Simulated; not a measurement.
# Tl3Br2Cl (Cl on 33 % of the Br sites, one arrangement): unfolded bands, part 2 of 2

Aim: the bands of Tl3Br2Cl (Cl on 33 % of the Br sites, one arrangement) unfolded onto the small cell's zone, to see what the second element does to them. Spin–orbit coupling is left out of the bands unless a step names it.

DFT, PBE, plane-wave PAW, default files, scalar-relativistic.

So far: Starting point; Relaxation; Unfolding onto the small cell.

The structure was built from a prototype and need not be the compound's stable phase.

### 3. Unfolding onto the small cell (continued)

A(k,E), total over k along the path and E. Zero: valence-band maximum.

Ten even steps from '_' (0.0 eV⁻¹) to '@' (3.5 eV⁻¹), each cell a mean:
```
__....--==::..--**----..::::--**::__--##____________..::++--
__::______..++++****==--::--==..______--%%..____--**++++**++
____::__..::______::--::++--__--______::__####%%==....==____
______--::____________::____--__________..________::--..____
______________________..==--..__________..______....________
__________________________________________--::--..__________
____________________________________________..______________
____________________________________________________________
____________________________________________________________
__________________________________________..====____________
______________________::----::__________::::__..==--::______
..--------________..--::..::====::..::==::::::::____..--..__
@@%%%%####++::::++++==----==**##@@@@@@##**++++##**::____--::
______..::%%%%**--..::==++--..__________________::++%%**==**
____________------==--________________________________--==--
____________--==..______________________________________..==
------::----..__::==--..____..====--==::__________..==--::__
______..______________--------________..----::------________
____________________________________________________________
____________________________________________________________
____________________________________________________________
____________________________________________________________
```
Columns: k along the path (Å⁻¹) from 0 to 4.28 (not evenly spaced); rows upwards: E (eV) from -7.59 to 5.83.

Peaks of A(k,E) at the labelled points: for each region the eleven nearest the zero at most, each over 6 % of that point's highest, and the highest may be left out; weight and spread sum the levels within three half widths or 0.3 eV, so near peaks share levels. Peaks of the spectral function, the first 40 of 44 rows:

| point | weight on | E (eV) | A (1/eV) | weight near the peak | rms spread of levels (eV) |
| --- | --- | --- | --- | --- | --- |
| Γ | total | -4.13 | 6.042 | 0.949 | 0 |
| Γ | total | -2.05 | 1.921 | 0.249 | 0 |
| Γ | total | -1.73 | 11.37 | 2.66 | 0.059 |
| Γ | total | -1.61 | 6.604 | 2.66 | 0.059 |
| X | total | -3.77 | 6.112 | 0.974 | 0 |
| X | total | -3.03 | 6.152 | 0.975 | 0 |
| X | total | -2.25 | 7.249 | 1.996 | 0.089 |
| X | total | -2.19 | 6.885 | 1.996 | 0.089 |
| X | total | -1.99 | 1.391 | 1.794 | 0.08 |
| X | total | 5.13 | 6.272 | 1.095 | 0.052 |
| U | total | -4.39 | 6.03 | 0.99 | 0.027 |
| U | total | -2.81 | 6.23 | 0.992 | 0.022 |
| U | total | -2.03 | 3.88 | 1.034 | 0.077 |
| U | total | -1.93 | 3.634 | 1.034 | 0.077 |
| U | total | -1.75 | 0.852 | 1.111 | 0.121 |
| U | total | -1.59 | 0.838 | 0.998 | 0.119 |
| U | total | -1.33 | 5.538 | 0.966 | 0.086 |
| U | total | 3.77 | 0.866 | 0.123 | 0 |
| U | total | 4.23 | 5.35 | 0.833 | 0 |
| U | total | 4.85 | 1.623 | 1.133 | 0.112 |
| U | total | 4.97 | 2.927 | 1.119 | 0.102 |
| K | total | -4.39 | 5.986 | 0.992 | 0.045 |
| K | total | -2.81 | 6.235 | 0.974 | 0 |
| K | total | -2.09 | 4.312 | 0.668 | 0 |
| K | total | -1.71 | 2.635 | 0.424 | 0.024 |
| K | total | -1.35 | 5.83 | 0.909 | 0.012 |
| K | total | 4.21 | 6.218 | 0.973 | 0 |
| K | total | 4.63 | 3.374 | 0.51 | 0.002 |
| K | total | 5.29 | 6.816 | 1.455 | 0.044 |
| L | total | -5.11 | 6.034 | 0.982 | 0 |
| L | total | -2.07 | 0.992 | 0.161 | 0.047 |
| L | total | -1.61 | 6.342 | 1.756 | 0.068 |
| L | total | -1.49 | 6.155 | 1.756 | 0.068 |
| L | total | -0.91 | 0.774 | 0.12 | 0.056 |
| L | total | 0.01 | 5.931 | 0.951 | 0 |
| L | total | 2.23 | 6.143 | 0.978 | 0 |
| L | total | 4.33 | 12.42 | 1.975 | 0.002 |
| W | total | -4.33 | 6.055 | 1.001 | 0.024 |
| W | total | -2.65 | 11.69 | 1.977 | 0.047 |
| W | total | -0.85 | 5.132 | 0.946 | 0.039 |

Edge weights, by row:

| state (among the solved points) | E (eV) | k1 | k2 | k3 | weight |
| --- | --- | --- | --- | --- | --- |
| valence top | 0 | 0.5 | 0.5 | 0.5 | 0.951 |
| valence top | 0 | 0.1667 | 0.1667 | 0.8333 | 0.024 |
| valence top | 0 | 0.8333 | 0.8333 | 0.1667 | 0.024 |
| conduction bottom | 2.214 | 0 | 0.5 | 0 | 0.991 |

The DOS has structure finer than the step of the table below, so its rows give means over 1 eV, whole bins alone (the curve runs from -15.6 to 7.38 eV). Peaks (eV: height): total -13.7: 44.7, -9.9: 256; Tl 5d -9.9: 255; Br 4p -4.7: 3.35, -1.7: 18.8, -0.9: 6.92, 5.2: 2.52; Tl 6s -4.7: 14.1, -0.4: 3.17; Cl 3p -4.7: 1.80, -2.3: 8.93, -0.9: 2.48, 4.9: 1.21.

The DOS by E, zero at the valence-band maximum; means over each step; 7 of 8 lines; values in states/eV/cell:

| E (eV) | total | Tl 5d | Br 4p | Tl 6s | Cl 3p | Tl 6p | Br 4s |
| --- | --- | --- | --- | --- | --- | --- | --- |
| -15 | 0 | 0 | 0 | 0 | 0 | 0 | 0 |
| -14 | 11.7 | 0.104 | 0.00206 | 0.0925 | 7.2e-4 | 0.989 | 6.84 |
| -13 | 0.316 | 0.00334 | 5.6e-5 | 0.00119 | 2.2e-5 | 0.0291 | 0.278 |
| -12 | 0 | 0 | 0 | 0 | 0 | 0 | 0 |
| -11 | 0 | 0 | 0 | 0 | 0 | 0 | 0 |
| -10 | 60.0 | 59.7 | 0.103 | 0.00402 | 0.0484 | 0.0205 | 0.0702 |
| -9 | 0 | 0 | 0 | 0 | 0 | 0 | 0 |
| -8 | 0 | 0 | 0 | 0 | 0 | 0 | 0 |
| -7 | 0 | 0 | 0 | 0 | 0 | 0 | 0 |
| -6 | 0 | 0 | 0 | 0 | 0 | 0 | 0 |
| -5 | 8.70 | 0.0188 | 1.50 | 5.97 | 0.775 | 0.310 | 0.0795 |
| -4 | 3.30 | 0.00350 | 0.400 | 2.51 | 0.208 | 0.120 | 0.0378 |
| -3 | 2.96 | 0.00580 | 1.21 | 0.0622 | 0.964 | 0.712 | 0.00260 |
| -2 | 21.5 | 0.0976 | 11.7 | 0.405 | 7.07 | 2.13 | 0.0280 |
| -1 | 9.30 | 0.0307 | 5.32 | 1.96 | 1.48 | 0.445 | 0.0252 |
| 0 | 2.24 | 0.00406 | 1.13 | 0.669 | 0.342 | 0.0778 | 0.00517 |
| 1 | 0 | 0 | 0 | 0 | 0 | 0 | 0 |
| 2 | 0.147 | 0 | 8.7e-4 | 4.4e-4 | 4.0e-4 | 0.123 | 0.0130 |
| 3 | 5.04 | 0.00308 | 0.181 | 0.117 | 0.0996 | 4.04 | 0.312 |
| 4 | 6.96 | 0.00385 | 0.346 | 0.133 | 0.201 | 5.73 | 0.242 |
| 5 | 19.8 | 0.00466 | 1.63 | 0.0381 | 0.668 | 16.4 | 0.0413 |
| 6 | 4.16 | 4.3e-4 | 0.313 | 0.00199 | 0.0662 | 3.38 | 0.00165 |

Sums over each group's atoms; a table of it gives point samples, which can step over narrow peaks. DOS of the group against E, zero at the valence-band maximum; 7 of 10 lines; values in states/eV:

| E (eV) | Tl1: Tl 5d | Br7: Br 4p | Tl3: Tl 5d | Cl8: Cl 3p | Tl1: Tl 6s | Tl3: Tl 6s | Tl1: Tl 6p |
| --- | --- | --- | --- | --- | --- | --- | --- |
| -14 | 0.0123 | 5.2e-4 | 0.00464 | 1.5e-4 | 0.0341 | 0.0137 | 0.136 |
| -12 | 0 | 0 | 0 | 0 | 0 | 0 | 0 |
| -10 | 117 | 0.332 | 68.1 | 0.155 | 0.00858 | 0.00438 | 0.0428 |
| -8 | 0 | 0 | 0 | 0 | 0 | 0 | 0 |
| -6 | 0 | 0 | 0 | 0 | 0 | 0 | 0 |
| -4 | 4.6e-4 | 0.130 | 2.1e-4 | 0.0545 | 0.667 | 0.239 | 0.0270 |
| -2 | 0.0704 | 12.2 | 0.0275 | 8.27 | 0.266 | 0.124 | 1.49 |
| 0 | 4.0e-4 | 0.275 | 2.1e-4 | 0.0975 | 0.144 | 0.0400 | 0.00359 |
| 2 | 0 | 2.5e-5 | 0 | 0 | 5.2e-5 | 0 | 0.0326 |
| 4 | 0.00189 | 0.217 | 9.4e-4 | 0.115 | 0.0673 | 0.0323 | 2.39 |
| 6 | 1.8e-4 | 0.243 | 0 | 0.0687 | 8.3e-4 | 2.2e-4 | 2.21 |

This run's widths, added to any smearing of the DOS itself: Gaussian 0.45 eV, Lorentzian 0.1 eV plus 0.05 an eV of depth. Table of intensity by binding energy, zero at the valence-band maximum; values in % of the maximum within 13 eV:

| binding energy (eV) | 21.2 eV | 60 eV | 150 eV | 1486.7 eV | 9251.7 eV |
| --- | --- | --- | --- | --- | --- |
| -1.0 | 0.779 | 0.113 | 0.377 | 0.192 | 0.199 |
| -0.5 | 1.44 | 0.134 | 0.595 | 0.278 | 0.292 |
| 0.0 | 6.84 | 0.228 | 2.26 | 0.951 | 1.10 |
| 0.5 | 31.1 | 0.603 | 9.33 | 3.92 | 4.51 |
| 1.0 | 41.7 | 0.810 | 12.7 | 4.98 | 5.13 |
| 1.5 | 70.5 | 1.33 | 21.3 | 7.45 | 5.09 |
| 2.0 | 95.4 | 2.08 | 35.4 | 9.14 | 5.77 |
| 2.5 | 50.1 | 1.33 | 21.1 | 4.68 | 3.32 |
| 3.0 | 13.5 | 0.534 | 5.54 | 1.55 | 1.41 |
| 3.5 | 3.73 | 0.367 | 1.86 | 0.815 | 1.23 |
| 4.0 | 5.46 | 0.465 | 3.00 | 1.64 | 3.79 |
| 4.5 | 14.6 | 0.756 | 7.60 | 3.99 | 10.0 |
| 5.0 | 11.9 | 0.767 | 6.12 | 3.20 | 7.45 |
| 5.5 | 2.71 | 0.664 | 1.89 | 1.19 | 2.05 |
| 6.0 | 0.939 | 0.785 | 1.24 | 0.964 | 1.23 |
| 6.5 | 0.541 | 1.01 | 1.30 | 1.12 | 1.26 |
| 7.0 | 0.370 | 1.38 | 1.60 | 1.46 | 1.55 |
| 7.5 | 0.276 | 2.00 | 2.20 | 2.07 | 2.14 |
| 8.0 | 0.216 | 3.17 | 3.36 | 3.24 | 3.30 |
| 8.5 | 0.175 | 5.81 | 5.99 | 5.87 | 5.93 |
| 9.0 | - | 13.9 | 14.1 | 14.0 | 14.0 |
| 9.5 | - | 50.9 | 51.0 | 50.9 | 51.0 |
| 10.0 | - | 97.7 | 97.7 | 97.7 | 97.7 |
| 10.5 | - | 36.5 | 36.7 | 36.6 | 36.6 |
| 11.0 | - | 10.9 | 11.4 | 11.1 | 11.2 |
| 11.5 | - | 4.98 | 5.72 | 5.22 | 5.45 |
| 12.0 | - | 2.91 | 4.12 | 3.30 | 3.69 |
| 12.5 | - | 2.02 | 4.37 | 2.78 | 3.57 |
| 13.0 | - | 1.81 | 7.91 | 3.82 | 5.92 |
| 13.5 | - | 2.40 | 18.8 | 7.72 | 13.1 |
| 14.0 | - | 2.09 | 17.3 | 6.76 | 11.1 |
| 14.5 | - | 1.06 | 6.53 | 2.71 | 4.21 |
| 15.0 | - | 0.657 | 2.84 | 1.32 | 1.94 |
| 15.5 | - | 0.483 | 1.62 | 0.834 | 1.16 |

Maxima picked by a test of local sharpness, so broad peaks and shoulders can be missing; peaks within 0.45 eV of a curve's cut are left out. Valence peaks, by row:

| photon energy (eV) | binding energy (eV) | height (% of the maximum within 13 eV) | main shell | its share (%) |
| --- | --- | --- | --- | --- |
| 21.2 | 4.692 | 16.56 | Br 4p | 59.42 |
| 21.2 | 1.842 | 100 | Br 4p | 68.21 |
| 21.2 | 0.9421 | 41.99 | Br 4p | 76.26 |
| 60 | 9.942 | 100 | Tl 5d | 99.95 |
| 150 | 13.74 | 21.51 | Br 4s | 50.39 |
| 150 | 9.942 | 100 | Tl 5d | 99.23 |
| 150 | 4.692 | 8.439 | Cl 3p | 41.62 |
| 150 | 1.992 | 35.49 | Cl 3p | 72.44 |
| 1487 | 13.69 | 8.564 | Br 4s | 58.35 |
| 1487 | 9.942 | 100 | Tl 5d | 99.73 |
| 1487 | 4.692 | 4.369 | Tl 6s | 53.93 |
| 1487 | 1.792 | 9.89 | Br 4p | 78.08 |
| 9252 | 13.69 | 14.51 | Br 4s | 73.02 |
| 9252 | 9.942 | 100 | Tl 5d | 99.6 |
| 9252 | 4.642 | 10.85 | Tl 6s | 85.52 |
| 9252 | 1.792 | 6.216 | Br 4p | 66.19 |
| 9252 | 0.8421 | 5.435 | Tl 6s | 54.39 |

Shapes are the site's partial DOS without matrix elements, which overweights lines from ligand s bands. Table of intensity by emission energy less the core level's binding energy, zero at the valence-band maximum; read off at these points; 7 of 10 lines; values in % of the unpolarised maximum:

| emission energy less the core level's binding energy (eV) | Br K-beta valence | Br K-beta valence, E along x | Br K-beta valence, E along y | Br K-beta valence, E along z | Br L3-N1 | Cl K-beta | Cl K-beta, E along x |
| --- | --- | --- | --- | --- | --- | --- | --- |
| -15.50 | 1.24 | 1.24 | 1.24 | 1.24 | 20.6 | 0.169 | 0.169 |
| -15.00 | 1.35 | 1.34 | 1.34 | 1.35 | 33.6 | 0.184 | 0.185 |
| -14.50 | 1.46 | 1.46 | 1.46 | 1.47 | 57.7 | 0.202 | 0.203 |
| -14.00 | 1.60 | 1.59 | 1.59 | 1.60 | 90.0 | 0.224 | 0.226 |
| -13.50 | 1.75 | 1.75 | 1.75 | 1.76 | 97.1 | 0.247 | 0.250 |
| -13.00 | 1.93 | 1.93 | 1.93 | 1.94 | 68.3 | 0.272 | 0.274 |
| -12.50 | 2.14 | 2.14 | 2.14 | 2.16 | 40.0 | 0.304 | 0.307 |
| -12.00 | 2.40 | 2.39 | 2.39 | 2.42 | 24.0 | 0.348 | 0.351 |
| -11.50 | 2.72 | 2.71 | 2.71 | 2.74 | 15.7 | 0.413 | 0.418 |
| -11.00 | 3.10 | 3.09 | 3.09 | 3.13 | 11.1 | 0.525 | 0.533 |
| -10.50 | 3.55 | 3.53 | 3.53 | 3.59 | 8.50 | 0.751 | 0.766 |
| -10.00 | 4.02 | 3.99 | 3.99 | 4.06 | 6.96 | 1.01 | 1.05 |
| -9.50 | 4.48 | 4.46 | 4.46 | 4.54 | 5.54 | 0.943 | 0.982 |
| -9.00 | 5.01 | 4.98 | 4.98 | 5.06 | 4.27 | 0.838 | 0.859 |
| -8.50 | 5.70 | 5.67 | 5.67 | 5.75 | 3.38 | 0.877 | 0.892 |
| -8.00 | 6.64 | 6.61 | 6.61 | 6.70 | 2.79 | 1.01 | 1.03 |
| -7.50 | 7.94 | 7.90 | 7.90 | 8.02 | 2.38 | 1.23 | 1.25 |
| -7.00 | 9.75 | 9.69 | 9.69 | 9.85 | 2.09 | 1.59 | 1.61 |
| -6.50 | 12.3 | 12.2 | 12.2 | 12.4 | 1.93 | 2.18 | 2.23 |
| -6.00 | 15.9 | 15.8 | 15.8 | 16.1 | 1.91 | 3.38 | 3.47 |
| -5.50 | 20.7 | 20.5 | 20.5 | 21.0 | 2.18 | 6.43 | 6.67 |
| -5.00 | 26.3 | 26.1 | 26.1 | 26.7 | 2.81 | 12.7 | 13.2 |
| -4.50 | 32.0 | 31.8 | 31.8 | 32.5 | 3.05 | 15.1 | 15.8 |
| -4.00 | 38.7 | 38.6 | 38.6 | 39.0 | 2.34 | 12.5 | 12.9 |
| -3.50 | 49.0 | 48.9 | 48.9 | 49.1 | 1.65 | 15.9 | 16.0 |
| -3.00 | 64.5 | 64.6 | 64.6 | 64.4 | 1.38 | 34.8 | 35.0 |
| -2.50 | 83.1 | 83.4 | 83.4 | 82.5 | 1.40 | 76.2 | 76.8 |
| -2.00 | 97.3 | 97.9 | 97.9 | 95.9 | 1.46 | 99.4 | 96.6 |
| -1.72 | 100.0 | 101 | 101 | 98.2 | 1.44 | 86.7 | 82.2 |
| -1.50 | 98.9 | 99.8 | 99.8 | 97.0 | 1.41 | 69.6 | 66.1 |
| -1.00 | 88.2 | 88.9 | 88.9 | 86.8 | 1.32 | 42.1 | 42.0 |
| -0.50 | 71.0 | 71.2 | 71.2 | 70.7 | 1.11 | 27.2 | 28.5 |
| 0.00 | 52.8 | 52.6 | 52.6 | 53.1 | 0.812 | 13.2 | 14.2 |
| 0.50 | 37.6 | 37.4 | 37.4 | 38.1 | 0.615 | 6.21 | 6.46 |
| 1.00 | 26.9 | 26.8 | 26.8 | 27.2 | 0.512 | 3.69 | 3.77 |

Window up to 7.4 eV. Shell moments, by row:

| element | shell | occupied states an atom | centre of occupied part (eV) | rms width of occupied part (eV) | centre up to the window's top (eV) | rms width up to the window's top (eV) |
| --- | --- | --- | --- | --- | --- | --- |
| Tl | 6s | 1.946 | -3.725 | 1.892 | -3.544 | 2.192 |
| Tl | 6p | 0.8048 | -4.756 | 4.733 | 3.314 | 3.781 |
| Tl | 5d | 9.998 | -9.925 | 0.4471 | -9.922 | 0.4899 |
| Br | 4s | 1.841 | -13.39 | 1.617 | -12.1 | 4.742 |
| Br | 4p | 5.34 | -1.928 | 1.202 | -1.219 | 2.378 |
| Cl | 3s | 1.882 | -13.55 | 1.482 | -12.61 | 4.147 |
| Cl | 3p | 5.442 | -2.169 | 1.112 | -1.574 | 2.208 |

Broadened DOS, unweighted empty DOS against E, zero at the valence-band maximum; read off at these points:

| E (eV) | broadened DOS, unweighted empty DOS (states/eV/cell) |
| --- | --- |
| 1.500 | 0.00165 |
| 1.750 | 0.0274 |
| 2.000 | 0.158 |
| 2.250 | 0.538 |
| 2.500 | 1.95 |
| 2.750 | 4.08 |
| 3.000 | 5.04 |
| 3.250 | 6.05 |
| 3.500 | 7.53 |
| 3.633 | 7.86 |
| 3.750 | 7.47 |
| 4.000 | 5.72 |
| 4.250 | 7.09 |
| 4.500 | 13.7 |
| 4.750 | 20.1 |
| 4.933 | 21.9 |
| 5.000 | 21.8 |
| 5.250 | 18.1 |
| 5.500 | 11.8 |
| 5.750 | 7.39 |
| 6.000 | 4.13 |
| 6.250 | 1.58 |
| 6.500 | 1.18 |

The spectra weight each projected shell by its atomic cross section (Dirac–Hartree–Slater) and angular factor, for linear light with the analyser at 0° from the polarisation. Broadening, on top of any smearing of the DOS itself: a Gaussian of 0.45 eV and a Lorentzian of 0.1 eV plus 0.05 times the binding energy (full widths), Fermi edge at 20 K. Curves are cut 10 eV under the photon energy, above any shell that the free atom's threshold puts out of reach, or at the lower edge of the window: 8.9 eV at 21.2 eV, 15.6 eV at 60 eV, 15.6 eV at 150 eV, 15.6 eV at 1486.7 eV and 15.6 eV at 9251.7 eV. Dipole terms alone, which is rough above 3 keV; no background, satellites or final-state effects.

Share of each shell in the spectrum's area (%), by photon energy:

| shell | 21.2 eV | 60 eV | 150 eV | 1486.7 eV | 9251.7 eV |
| --- | --- | --- | --- | --- | --- |
| Tl 6s | 1.6 | 0.1 | 1.9 | 2.5 | 8.9 |
| Tl 6p | 2.4 | 0.2 | 0.1 | 0.4 | 1.3 |
| Tl 5d | 0.0 | 95.8 | 56.3 | 79.4 | 73.4 |
| Br 4s | 0.0 | 0.9 | 7.7 | 4.9 | 9.6 |
| Br 4p | 66.7 | 0.6 | 8.1 | 8.7 | 4.3 |
| Cl 3s | 0.0 | 1.0 | 6.8 | 2.5 | 2.4 |
| Cl 3p | 29.3 | 1.5 | 19.1 | 1.6 | 0.2 |

Cross sections used, in Mb an electron:

| shell | 21.2 eV | 60 eV | 150 eV | 1486.7 eV | 9251.7 eV |
| --- | --- | --- | --- | --- | --- |
| Tl 6s | 0.21 | 0.017 | 0.0087 | 4.1e-4 | 1.7e-5 |
| Tl 6p | 0.60 | 0.036 | 0.0040 | 1.9e-4 | 6.4e-6 |
| Tl 5d | - | 2.0 | 0.042 | 0.0032 | 3.7e-5 |
| Br 4s | - | 0.093 | 0.046 | 0.0013 | 2.9e-5 |
| Br 4p | 3.2 | 0.057 | 0.026 | 8.7e-4 | 6.5e-6 |
| Cl 3s | - | 0.20 | 0.079 | 0.0012 | 1.4e-5 |
| Cl 3p | 2.7 | 0.18 | 0.088 | 3.8e-4 | 8.2e-7 |

States with weight above 0.08 nearest the zero at Γ of the zone, within the window kept, -5.1 to 5.9 eV (levels that the program groups as degenerate share a row):

| E (eV) | weight, total |
| --- | --- |
| -4.13 | 0.95 |
| -2.06 | 0.25 |
| -1.75 | 0.94 |
| -1.71 | 0.97 |
| -1.60 | 0.75 |

States with weight above 0.08 nearest the zero at X of the zone, within the window kept, -5.1 to 5.9 eV (levels that the program groups as degenerate share a row):

| E (eV) | weight, total |
| --- | --- |
| -3.78 | 0.97 |
| -3.02 | 0.97 |
| -2.37 | 0.21 |
| -2.26 | 0.85 |
| -2.18 | 0.79 |
| -1.98 | 0.14 |
| 5.13 | 0.95 |

States with weight above 0.08 nearest the zero at U of the zone, within the window kept, -5.1 to 5.9 eV (levels that the program groups as degenerate share a row):

| E (eV) | weight, total |
| --- | --- |
| -4.38 | 0.96 |
| -2.81 | 0.97 |
| -2.04 | 0.51 |
| -1.93 | 0.46 |
| -1.33 | 0.86 |
| 3.77 | 0.12 |
| 4.23 | 0.83 |
| 4.84 | 0.17 |
| 4.96 | 0.34 |
| 5.12 | 0.53 |

States with weight above 0.08 nearest the zero at K of the zone, within the window kept, -5.1 to 5.9 eV (levels that the program groups as degenerate share a row):

| E (eV) | weight, total |
| --- | --- |
| -4.40 | 0.94 |
| -2.81 | 0.97 |
| -2.10 | 0.67 |
| -1.72 | 0.33 |
| -1.35 | 0.91 |
| 4.20 | 0.97 |
| 4.63 | 0.47 |
| 5.28 | 0.95 |
| 5.38 | 0.51 |

The largest force component on a free atom is 0.003 eV/Å, so the atoms are at rest for these settings too.

### 4. What came out

```
least gap of the main run, on its meshes and path                                                       : 2.21 eV
valence top among the solved points                                                                     : 0.00 eV, weight 0.95 at (0.50, 0.50, 0.50) of the small cell's zone
conduction bottom among the solved points                                                               : 2.21 eV, weight 0.99 at (0.00, 0.50, 0.00) of the small cell's zone
weight of the stored levels near the edges (6 eV each way at most) held by levels of under half a state : 23 %, in 10.0 levels a point
strongest listed peak within 13 eV of the zero, at 1486.7 eV                                            : 9.9 eV binding, mostly Tl 5d
strongest listed peak within 13 eV of the zero, at 21.2 eV                                              : 1.8 eV binding, mostly Br 4p
Tl 5d centre of the filled part                                                                         : -9.93 eV (10.0 states an atom)
```

What this shows: In Tl3Br2Cl (Cl on 33 % of the Br sites, one arrangement), 57 % of the unfolded weight of the stored levels near the edges (6 eV each way at most) lies in levels of weight 0.8 or more, which follow one band of the small cell, and 23 % in levels under 0.5; close or degenerate levels can share a band's weight without a visible splitting, and the cell has a gap of 2.21 eV. At 1486.7 eV the valence spectrum has its highest listed peak within 13 eV at 9.9 eV (Tl 5d). The shell named is the one with most of the intensity, cross sections included, not always the one with most states there. Semilocal functionals put filled localised shells such as Tl 5d too near the top of the filled states. The spectra rest on a 4×4×4 mesh, so closely spaced maxima can be ripples of the mesh. Spin–orbit coupling is left out, which matters for the heavy atoms here. Semilocal Kohn–Sham gaps are too small. Point labels of the unfolded spectra are those of the small cell's ideal zone; band tables of other cells use their own zones, and a strained cell shifts the points a little. In an ordered cell, fractional weights come from the new period, which folds the small cell's bands onto each other and mixes them.

What the underlying runs cost (PBE, Tl3Br2Cl, 12 atoms, k-mesh 4×4×4, cutoff 420 eV), all on 8 threads of AMD EPYC 7B13 (Zen 3), shared host:

| run | wall time |
| --- | --- |
| relaxation of atoms | 19 s |
| SCF, states at listed k-points, fields at the nuclei and DOS | 21 s |

[Logs are printed without paths, hosts, clocks, repeated set-up lines and the standing remarks that a program may print on its own settings, such as how far it seeks lower states.]

[Hosts, paths, dates, database ids (printed as entryN), source tags and the programs' standing remarks are cut or masked in the printed files.]

[Maps of the electrostatic potential energy from the program leave out the sawtooth potential of an applied field or a dipole correction, so their vacuum need not be flat; work functions include it.]
